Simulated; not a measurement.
**A scaling study of G0W0 on Li3OCl (Pm-3m)**

How does the cost of G0W0 grow with the cell? The test case is Li3OCl (Pm-3m).

Method: G0W0 on LDA, plane waves, PAW.

### 1. The structure

Symmetry: Pm-3m, No. 221, cubic system. Conventional cell: a = 3.908 Å, b = 3.908 Å, c = 3.908 Å, α = 90.00°, β = 90.00°, γ = 90.00°. Li has 2 O at 1.95 Å and 8 Li at 2.76 Å and 4 Cl at 2.76 Å nearest. Nearest to Cl lie 12 Li at 2.76 Å. Nearest to O lie 6 Li at 1.95 Å. Farther neighbours and most contacts between anions are not listed.

The cell and positions are those that the Materials Project relaxed with its own functionals (PBE, PBE+U or r2SCAN), kept fixed. The default PAW set here is soft_2. Its files were made with PBE.

### 2. 5 atoms (1×1×1 cells), 4×4×4 mesh

Now the one-shot GW correction: screening in the RPA, then the self-energy of the levels asked for.

Contents of input.yaml:

```yaml
crystal:
  lattice:
    - [3.908337, 0.0, 0.0]
    - [0.0, 3.908337, 0.0]
    - [0.0, 0.0, 3.908337]
  atoms:
    - { symbol: Li, position: [0.0, 0.5, 0.5] }
    - { symbol: Li, position: [0.5, 0.0, 0.5] }
    - { symbol: Li, position: [0.5, 0.5, 0.0] }
    - { symbol: Cl, position: [0.0, 0.0, 0.0] }
    - { symbol: O, position: [0.5, 0.5, 0.5] }
kpoints:
  mp_grid: { grid: [4, 4, 4] }
hamiltonian:
  xc: lda
scf:
  occupations: { method: fixed }
gw:
  n_empty_bands: 63
  ecut_chi: 60.0
  qp_bands: [v1, c1]
  qp_kpoints: band_edges
  screening: { model: contour_deformation }
```

On the command line:

```bash
$ dft run input.yaml --threads 16 --pin off --max-ram 36864MiB --backend cpu --events-out ev --progress --plain --runs-dir out
```

Numbers of over 12 decimals in the logs are rounded to 6 here.

Output:

```text
Engine: dft, aarch64-unknown-linux-gnu
Pseudopotentials: kind: paw
Pseudopotential: Li, paw, valence charge 3, recommended cutoff 420 eV (normal), Li.paw
Pseudopotential: Cl, paw, valence charge 7, recommended cutoff 420 eV (normal), Cl.paw
Pseudopotential: O, paw, valence charge 6, recommended cutoff 420 eV (normal), O.paw
Functional definition: SPW92
  exchange = slater_x
  correlation = pw_c
Crystal: 5 atoms, lattice volume = 59.700 Å³
Basis set: ecut = 420 eV, 1189 PW (Γ)
Bands: 16, of which v1, the nominal top of the filled ones, is band 11 counted from 1 (10 counted from 0)
Symmetry: 48 space group operations
Space group: Pm-3m (ITA 221), of the structure as read, at distance tolerance 3.9e-5 Å
k-points: 10 of 64
Non-local potential: Li, projectors of the file, l = 0: 3, l = 1: 2, l = 2: 1
Non-local potential: Cl, projectors of the file, l = 0: 2, l = 1: 2, l = 2: 2
Non-local potential: O, projectors of the file, l = 0: 2, l = 1: 2, l = 2: 1
PAW form: soft (Blöchl's): semilocal exchange-correlation on the pseudo side does not see the compensation charge
PAW frozen core: Cl, regenerated for the run's functional, and the local potential with it (the file was generated under x = pbe(κ = 0.804, μ = 0.219515), c = pbe(β = 0.066725))
PAW frozen core: O, regenerated for the run's functional, and the local potential with it (the file was generated under x = pbe(κ = 0.804, μ = 0.219515), c = pbe(β = 0.066725))
PAW one-centre angular grid: Li, 110 points (default); XC on 64 Gauss nodes
PAW one-centre angular grid: Cl, 110 points (default); XC on 64 Gauss nodes
PAW one-centre angular grid: O, 110 points (default); XC on 64 Gauss nodes
Initial density: superposition of atomic densities (neutral atoms: chi_scale 0, normalization atom), corrected by the library's trained network
Initial wavefunctions: pseudopotential atomic-orbital guess
Functional: x = slater, c = lda
SCF iter   1: F=—  HF=-2211.202614 eV  |F-HF|=—  |Δ(HF+E_count)|=         —  Δρ=1.15e-2  dr2=7.01e-2  ethr=1.77e-3  ⟨swp⟩=4.0  Hψ=644  notcnv=0  defer=14
preconditioner: auto → Resta (q_TF=auto, 2.310 Å⁻¹)  ε∞=3.3  [insulator: Δε(μ)=4.405 eV  Ē_g=12.592 eV  n_scr=18 (ndim 8)  ℏωp=19.2 eV  f_vac=0.000  ε∞_Penn≈3.3]
SCF iter   2: F=—  HF=-2211.175854 eV  |F-HF|=—  |Δ(HF+E_count)|=   2.68e-2  Δρ=5.13e-3  dr2=8.20e-3  ethr=3.19e-4  ⟨swp⟩=2.2  Hψ=306  notcnv=0  defer=26
SCF iter   3: F=—  HF=-2211.171991 eV  |F-HF|=—  |Δ(HF+E_count)|=   3.86e-3  Δρ=2.16e-3  dr2=2.50e-3  ethr=3.73e-5  ⟨swp⟩=2.1  Hψ=251  notcnv=0  defer=26
SCF iter   4: F=—  HF=-2211.171108 eV  |F-HF|=—  |Δ(HF+E_count)|=   8.82e-4  Δρ=4.50e-4  dr2=8.19e-5  ethr=1.14e-5  ⟨swp⟩=2.8  Hψ=271  notcnv=0  defer=24
SCF iter   5: F=—  HF=-2211.171102 eV  |F-HF|=—  |Δ(HF+E_count)|=   6.64e-6  Δρ=5.28e-5  dr2=9.35e-7  ethr=3.72e-7  ⟨swp⟩=1.1  Hψ=156  notcnv=0  defer=9
SCF iter   6: F=-2211.171102 eV  HF=-2211.171102 eV  |F-HF|=2.56e-9  |Δ(HF+E_count)|=   1.04e-7  Δρ=1.09e-5  dr2=5.71e-8  ethr=4.55e-10  ⟨swp⟩=7.8  Hψ=683  notcnv=0
SCF 1 converged in 6 iterations: F = -2211.171102 eV  dr2 = 5.71e-8
[...]
NSCF: frozen V_eff on 10 k-points
G₀W₀ screening: q 1/10
[... further progress lines ...]
SCF converged after 6 iterations
Free energy (F): -2211.171102 eV
Harris-Foulkes:  -2211.171102 eV  (|F-HF|=2.56e-9)
Internal energy: -2211.171102 eV  (E = F + TS)
E sigma→0 (E₀):  -2211.171102 eV
Fermi energy:    2.675537 eV
--- Per-component energies (eV) ---
  E_band       = -275.476646
  E_kinetic    = 402.821172
  E_local      = -935.985452  (includes V_loc(G=0)·N_el)
  E_nonlocal   = -18.731490
  E_hartree    = 302.213176
  E_xc         = -212.155640
  E_vxc        = -258.695004  (∫ρ·V_xc dr)
  E_paw        = -827.884602  (= ΣΔE_a)
  E_vpaw       = -69.311734  (= ΣTr[D̂ρ^β])
  E_aug_tail   = 0.002578  (compensation charges beyond the density's cutoff)
  E_ewald      = -921.738257
  E_core_change = 0.287413  (= ΣΔE_core)
  E_smearing   = -0.000000  (= −TS)
  E_closure    = -0.000000  (closes the sum)
  Σ components = -2211.171102   (vs F -2211.171102, Δ=0.00e0)
--- Band table (eV; the first three rows and the last of 10) ---
  k-point 0: bands = [... 7 lower, -0.2609, 2.1617, 2.1617, 2.1617, 7.2512, 9.5340, 9.5340, 14.0994, ... 1 higher]
  k-point 1: bands = [... 7 lower, -0.0011, 1.8415, 1.9223, 1.9223, 8.1040, 9.2492, 10.7389, 12.1978, ... 1 higher]
  k-point 2: bands = [... 7 lower, 0.3757, 1.5573, 1.5573, 1.6717, 8.9575, 9.0015, 11.4000, 11.4000, ... 1 higher]
  k-point 9: bands = [... 7 lower, -0.8560, 1.9531, 1.9531, 1.9531, 11.1426, 11.1426, 11.1426, 11.2904, ... 1 higher]
--- G₀W₀: contour deformation, 5 samples at zero and on the imaginary axis and 2 off it, 64 q-points, 63 empty bands' worth ---
  eigenvalues of the whole cell's RPA ε∞ on this k-mesh (on a slab, of 1 + 4πα/V) = 3.0819, 3.0819, 3.0819; static W/v taken at q = 0 is 0.324476
  bands read: the sum over 74 bands ends inside a degenerate multiplet in 4 slots, whose members it reads at an even weight; the widest, k=0: bands 74 to 76 (counted from 1) at 1/3 each
  gw.qp_kpoints: band_edges: 6 of 10 stored k-points solved, in 1 pass; an edge of the gap read off the rows below is read off those points alone
    valence top: of the k-points left out ik 6 came nearest to being solved in a further pass, in band 11 (counted from 1, as in the quasiparticle table): it holds the edge there only if its correction is more favourable than any solved in that band by at least 0.566 eV; those differ by 0.082 eV
    conduction bottom: of the k-points left out ik 1 came nearest to being solved in a further pass, in band 12 (counted from 1, as in the quasiparticle table): it holds the edge there only if its correction is more favourable than any solved in that band by at least 0.853 eV; those differ by 0.315 eV
    ik  band        ε_KS         Σx   Σc(E_QP)       V_xc       Z   E_QP_lin       E_QP  E_QP is
     0    11      2.1617   -23.8070     4.2108   -18.7128  0.7663     1.2669     1.2783  root
     0    12      7.2512    -6.7250    -3.6535   -11.4788  0.8318     8.3630     8.3515  root
     3    11      2.4014   -24.2104     4.2781   -19.0600  0.7664     1.5182     1.5291  root
     3    12      8.1398    -5.8443    -3.6346   -10.7672  0.8284     9.4452     9.4281  root
     4    11      2.2922   -23.6956     4.1848   -18.5907  0.7674     1.3598     1.3722  root
     4    12      8.0301    -5.3268    -3.5625   -10.2103  0.8302     9.3686     9.3510  root
     5    11      2.6755   -24.6611     4.3039   -19.4975  0.7675     1.8055     1.8159  root
     5    12      7.2841    -4.1889    -3.6250    -9.0639  0.8386     8.5487     8.5341  root
     7    11      2.4136   -24.2004     4.2794   -19.0069  0.7667     1.4874     1.4996  root
     7    12      9.0063    -5.0320    -3.8285   -10.2537  0.8274    10.4211    10.3995  root
     8    11      2.3262   -24.0968     4.3841   -18.7713  0.7642     1.3714     1.3848  root
     8    12      9.0566    -5.4223    -3.8202   -10.6573  0.8255    10.4942    10.4714  root
```

The job ended after 1.8 s (16 threads of Arm Neoverse V1, shared host; peak memory 0.41 GiB; 15 s of CPU time).

The column dr2 measures how far the density is from self-consistency, as an energy; F and HF (Harris–Foulkes) agree once it is small.

Numbers from this step:

| Property | Result |
| --- | --- |
| bands summed | 74 |
| RPA ε∞ on this mesh (eigenvalues) | 3.082, 3.082, 3.082 |
| plane waves in the screening matrix | 81 |
| q-points in the mesh | 64 |
| G0W0 gap on the mesh | 6.536 eV |
| k of the valence top | 0, -0.5, -0.5 |
| k of the conduction bottom | 0, 0, 0 |
| starting gap on the mesh | 4.576 eV |
| Z at the valence top | 0.7675 |
| Z at the conduction bottom | 0.8318 |
| least direct G0W0 gap on the computed points | 6.718 eV |

The gap on the mesh goes from 4.58 eV to 6.54 eV, a correction of +1.96 eV. Between the two edge states, bare exchange in place of the xc potential would open the gap by 9.92 eV, and correlation takes back 7.96 eV.

### 3. No symmetry, 4×4×4 mesh

Changes to input.yaml since step 2:

```diff
@@ -11,2 +11,3 @@
     - { symbol: O, position: [0.5, 0.5, 0.5] }
+  symmetry: { detect: false }
 kpoints:
```

Output:

```text
[...]
Crystal: 5 atoms, lattice volume = 59.700 Å³
Basis set: ecut = 420 eV, 1189 PW (Γ)
Bands: 16, of which v1, the nominal top of the filled ones, is band 11 counted from 1 (10 counted from 0)
Symmetry: 1 space group operations
k-points: 36 of 64 (time reversal used)
[...]
6    12      8.1398    -5.8443    -3.6346   -10.7672  0.8284     9.4452     9.4281  root
[...]
33    11      2.6755   -24.6611     4.3039   -19.4975  0.7675     1.8055     1.8159  root
    33    12      7.2841    -4.1889    -3.6250    -9.0639  0.8386     8.5487     8.5341  root
    34    11      2.3262   -24.0968     4.3840   -18.7713  0.7642     1.3714     1.3848  root
    34    12      9.0566    -5.4223    -3.8202   -10.6573  0.8255    10.4942    10.4714  root
[key lines of the parts left out:]
SCF converged after 6 iterations
Free energy (F): -2211.171102 eV
Fermi energy:    2.675539 eV
```

Run time: 12 s. Hardware: 16 threads; peak memory 0.74 GiB.

This step gave:

| Item | Value |
| --- | --- |
| bands summed | 74 |
| RPA ε∞ on this mesh (eigenvalues) | 3.082, 3.082, 3.082 |
| plane waves in the screening matrix | 81 |
| G0W0 gap on the mesh | 6.536 eV |
| k of the valence top | 0, -0.5, -0.5 |
| k of the conduction bottom | 0, 0, 0 |
| starting gap on the mesh | 4.576 eV |
| least direct G0W0 gap on the computed points | 6.718 eV |

Against the run with 4×4×4 mesh, 63 empty bands, screening to 60 eV, the gap moves by +0.000 eV.

### 4. 1 thread, 4×4×4 mesh

Changes to input.yaml since step 3:

```diff
@@ -11,3 +11,2 @@
     - { symbol: O, position: [0.5, 0.5, 0.5] }
-  symmetry: { detect: false }
 kpoints:
```

On the command line:

```bash
$ dft run input.yaml --threads 1 --pin off --max-ram 36864MiB --backend cpu --events-out ev --progress --plain --runs-dir out
```

Output:

```text
[...]
Crystal: 5 atoms, lattice volume = 59.700 Å³
Basis set: ecut = 420 eV, 1189 PW (Γ)
Bands: 16, of which v1, the nominal top of the filled ones, is band 11 counted from 1 (10 counted from 0)
Symmetry: 48 space group operations
[...]
k-points: 10 of 64
[...]
5    11      2.6755   -24.6611     4.3039   -19.4975  0.7675     1.8055     1.8159  root
     5    12      7.2841    -4.1889    -3.6250    -9.0639  0.8386     8.5487     8.5341  root
     7    11      2.4136   -24.2004     4.2794   -19.0069  0.7667     1.4874     1.4996  root
     7    12      9.0063    -5.0320    -3.8285   -10.2537  0.8274    10.4211    10.3995  root
     8    11      2.3262   -24.0968     4.3841   -18.7713  0.7642     1.3714     1.3848  root
     8    12      9.0566    -5.4223    -3.8202   -10.6573  0.8255    10.4942    10.4714  root
[key lines of the parts left out:]
SCF converged after 6 iterations
Free energy (F): -2211.171102 eV
Fermi energy:    2.675537 eV
```

The job ended after 8.6 s (1 thread; peak memory 0.28 GiB).

(Unchanged from step 3.)

Against the run with 4×4×4 mesh, 63 empty bands, screening to 60 eV, the gap moves by +0.000 eV.

### 5. 2 threads, 4×4×4 mesh

input.yaml is that of step 4.

On the command line:

```bash
$ dft run input.yaml --threads 2 --pin off --max-ram 36864MiB --backend cpu --events-out ev --progress --plain --runs-dir out
```

Output:

```text
[...]
Crystal: 5 atoms, lattice volume = 59.700 Å³
Basis set: ecut = 420 eV, 1189 PW (Γ)
Bands: 16, of which v1, the nominal top of the filled ones, is band 11 counted from 1 (10 counted from 0)
Symmetry: 48 space group operations
[...]
k-points: 10 of 64
[...]
5    11      2.6755   -24.6611     4.3039   -19.4975  0.7675     1.8055     1.8159  root
     5    12      7.2841    -4.1889    -3.6250    -9.0639  0.8386     8.5487     8.5341  root
     7    11      2.4136   -24.2004     4.2794   -19.0069  0.7667     1.4874     1.4996  root
     7    12      9.0063    -5.0320    -3.8285   -10.2537  0.8274    10.4211    10.3995  root
     8    11      2.3262   -24.0968     4.3841   -18.7713  0.7642     1.3714     1.3848  root
     8    12      9.0566    -5.4223    -3.8202   -10.6573  0.8255    10.4942    10.4714  root
[key lines of the parts left out:]
SCF converged after 6 iterations
Free energy (F): -2211.171102 eV
Fermi energy:    2.675537 eV
```

Run time: 4.8 s. Hardware: 2 threads; peak memory 0.28 GiB; 8.8 s of CPU time.

(Unchanged from step 3.)

Against the run with 4×4×4 mesh, 63 empty bands, screening to 60 eV, the gap moves by +0.000 eV.

### 6. 4 threads, 4×4×4 mesh

input.yaml is that of step 5.

On the command line:

```bash
$ dft run input.yaml --threads 4 --pin off --max-ram 36864MiB --backend cpu --events-out ev --progress --plain --runs-dir out
```

Output:

```text
[...]
Crystal: 5 atoms, lattice volume = 59.700 Å³
Basis set: ecut = 420 eV, 1189 PW (Γ)
Bands: 16, of which v1, the nominal top of the filled ones, is band 11 counted from 1 (10 counted from 0)
Symmetry: 48 space group operations
[...]
k-points: 10 of 64
[...]
5    11      2.6755   -24.6611     4.3039   -19.4975  0.7675     1.8055     1.8159  root
     5    12      7.2841    -4.1889    -3.6250    -9.0639  0.8386     8.5487     8.5341  root
     7    11      2.4136   -24.2004     4.2794   -19.0069  0.7667     1.4874     1.4996  root
     7    12      9.0063    -5.0320    -3.8285   -10.2537  0.8274    10.4211    10.3995  root
     8    11      2.3262   -24.0968     4.3841   -18.7713  0.7642     1.3714     1.3848  root
     8    12      9.0566    -5.4223    -3.8202   -10.6573  0.8255    10.4942    10.4714  root
[key lines of the parts left out:]
SCF converged after 6 iterations
Free energy (F): -2211.171102 eV
Fermi energy:    2.675537 eV
```

Run time: 2.9 s. Hardware: 4 threads; peak memory 0.32 GiB.

(Unchanged from step 3.)

Against the run with 4×4×4 mesh, 63 empty bands, screening to 60 eV, the gap moves by +0.000 eV.

### 7. 8 threads, 4×4×4 mesh

input.yaml is that of step 6.

On the command line:

```bash
$ dft run input.yaml --threads 8 --pin off --max-ram 36864MiB --backend cpu --events-out ev --progress --plain --runs-dir out
```

Output:

```text
[...]
Crystal: 5 atoms, lattice volume = 59.700 Å³
Basis set: ecut = 420 eV, 1189 PW (Γ)
Bands: 16, of which v1, the nominal top of the filled ones, is band 11 counted from 1 (10 counted from 0)
Symmetry: 48 space group operations
[...]
k-points: 10 of 64
[...]
5    11      2.6755   -24.6611     4.3039   -19.4975  0.7675     1.8055     1.8159  root
     5    12      7.2841    -4.1889    -3.6250    -9.0639  0.8386     8.5487     8.5341  root
     7    11      2.4136   -24.2004     4.2794   -19.0069  0.7667     1.4874     1.4996  root
     7    12      9.0063    -5.0320    -3.8285   -10.2537  0.8274    10.4211    10.3995  root
     8    11      2.3262   -24.0968     4.3841   -18.7713  0.7642     1.3714     1.3848  root
     8    12      9.0566    -5.4223    -3.8202   -10.6573  0.8255    10.4942    10.4714  root
[key lines of the parts left out:]
SCF converged after 6 iterations
Free energy (F): -2211.171102 eV
Fermi energy:    2.675537 eV
```

Elapsed: 2.1 s, on 8 threads; peak memory 0.38 GiB.

Numbers from this step:

* bands summed: 74
* RPA ε∞ on this mesh (eigenvalues): 3.082, 3.082, 3.082
* plane waves in the screening matrix: 81
* G0W0 gap on the mesh: 6.536 eV
* k of the valence top: 0, -0.5, -0.5
* k of the conduction bottom: 0, 0, 0
* starting gap on the mesh: 4.576 eV
* least direct G0W0 gap on the computed points: 6.718 eV

Against the run with 4×4×4 mesh, 63 empty bands, screening to 60 eV, the gap moves by +0.000 eV.

### 8. 10 atoms (2×1×1 cells), 2×4×4 mesh

Contents of input.yaml:

```yaml
crystal:
  lattice:
    - [7.816674, 0.0, 0.0]
    - [0.0, 3.908337, 0.0]
    - [0.0, 0.0, 3.908337]
  atoms:
    - { symbol: Li, position: [0.0, 0.5, 0.5] }
    - { symbol: Li, position: [0.25, 0.0, 0.5] }
    - { symbol: Li, position: [0.25, 0.5, 0.0] }
    - { symbol: Cl, position: [0.0, 0.0, 0.0] }
    - { symbol: O, position: [0.25, 0.5, 0.5] }
    - { symbol: Li, position: [0.5, 0.5, 0.5] }
    - { symbol: Li, position: [0.75, 0.0, 0.5] }
    - { symbol: Li, position: [0.75, 0.5, 0.0] }
    - { symbol: Cl, position: [0.5, 0.0, 0.0] }
    - { symbol: O, position: [0.75, 0.5, 0.5] }
kpoints:
  mp_grid: { grid: [2, 4, 4] }
hamiltonian:
  xc: lda
scf:
  occupations: { method: fixed }
gw:
  n_empty_bands: 126
  ecut_chi: 60.0
  qp_bands: [v1, c1]
  qp_kpoints: band_edges
  screening: { model: contour_deformation }
```

On the command line:

```bash
$ dft run input.yaml --threads 16 --pin off --max-ram 36864MiB --backend cpu --events-out ev --progress --plain --runs-dir out
```

Output:

```text
[...]
Crystal: 10 atoms, lattice volume = 119.400 Å³
Basis set: ecut = 420 eV, 2355 PW (Γ)
Bands: 32, of which v1, the nominal top of the filled ones, is band 22 counted from 1 (21 counted from 0)
Symmetry: 32 space group operations
[...]
k-points: 12 of 32
[...]
3    23      8.1397    -5.8443    -3.6342   -10.7672  0.8284     9.4456     9.4285  root
[...]
10    22      2.4136   -24.2003     4.2797   -19.0069  0.7667     1.4878     1.4999  root
    10    23      9.0062    -5.0321    -3.8282   -10.2538  0.8274    10.4213    10.3997  root
    11    22      2.3263   -24.0967     4.3843   -18.7713  0.7642     1.3718     1.3851  root
    11    23      9.0565    -5.4223    -3.8198   -10.6574  0.8255    10.4945    10.4718  root
[key lines of the parts left out:]
SCF converged after 7 iterations
Free energy (F): -4422.342204 eV
Fermi energy:    2.675632 eV
```

It took 8 s on 16 threads; peak memory 1.1 GiB.

This step gave:

* bands summed: 148
* RPA ε∞ on this mesh (eigenvalues): 3.082, 3.082, 3.082
* plane waves in the screening matrix: 141
* G0W0 gap on the mesh: 6.536 eV
* k of the valence top: 0, -0.5, -0.5
* k of the conduction bottom: 0, 0, 0
* starting gap on the mesh: 4.576 eV
* least direct G0W0 gap on the computed points: 6.718 eV

The gap on the mesh goes from 4.58 eV to 6.54 eV, a correction of +1.96 eV. Between the two edge states, bare exchange in place of the xc potential would open the gap by 9.92 eV, and correlation takes back 7.96 eV.

[end of part 1 of 2]

[Paths, hosts, dates, memory and timing lines, banners, echoed tables and standing remarks are left out of the program output.]

[Logs are printed without paths, hosts, clocks, repeated set-up lines and the standing remarks that a program may print on its own settings, such as how far it seeks lower states.]

[Runs of the session that timed out or met a known fault of the program may be left out.]

[Cells called generated may have been cut or substituted from an entry of the Crystallography Open Database or the Materials Project.]

[Hosts, paths, dates, database ids (printed as entryN), source tags and the programs' standing remarks are cut or masked in the printed files.]
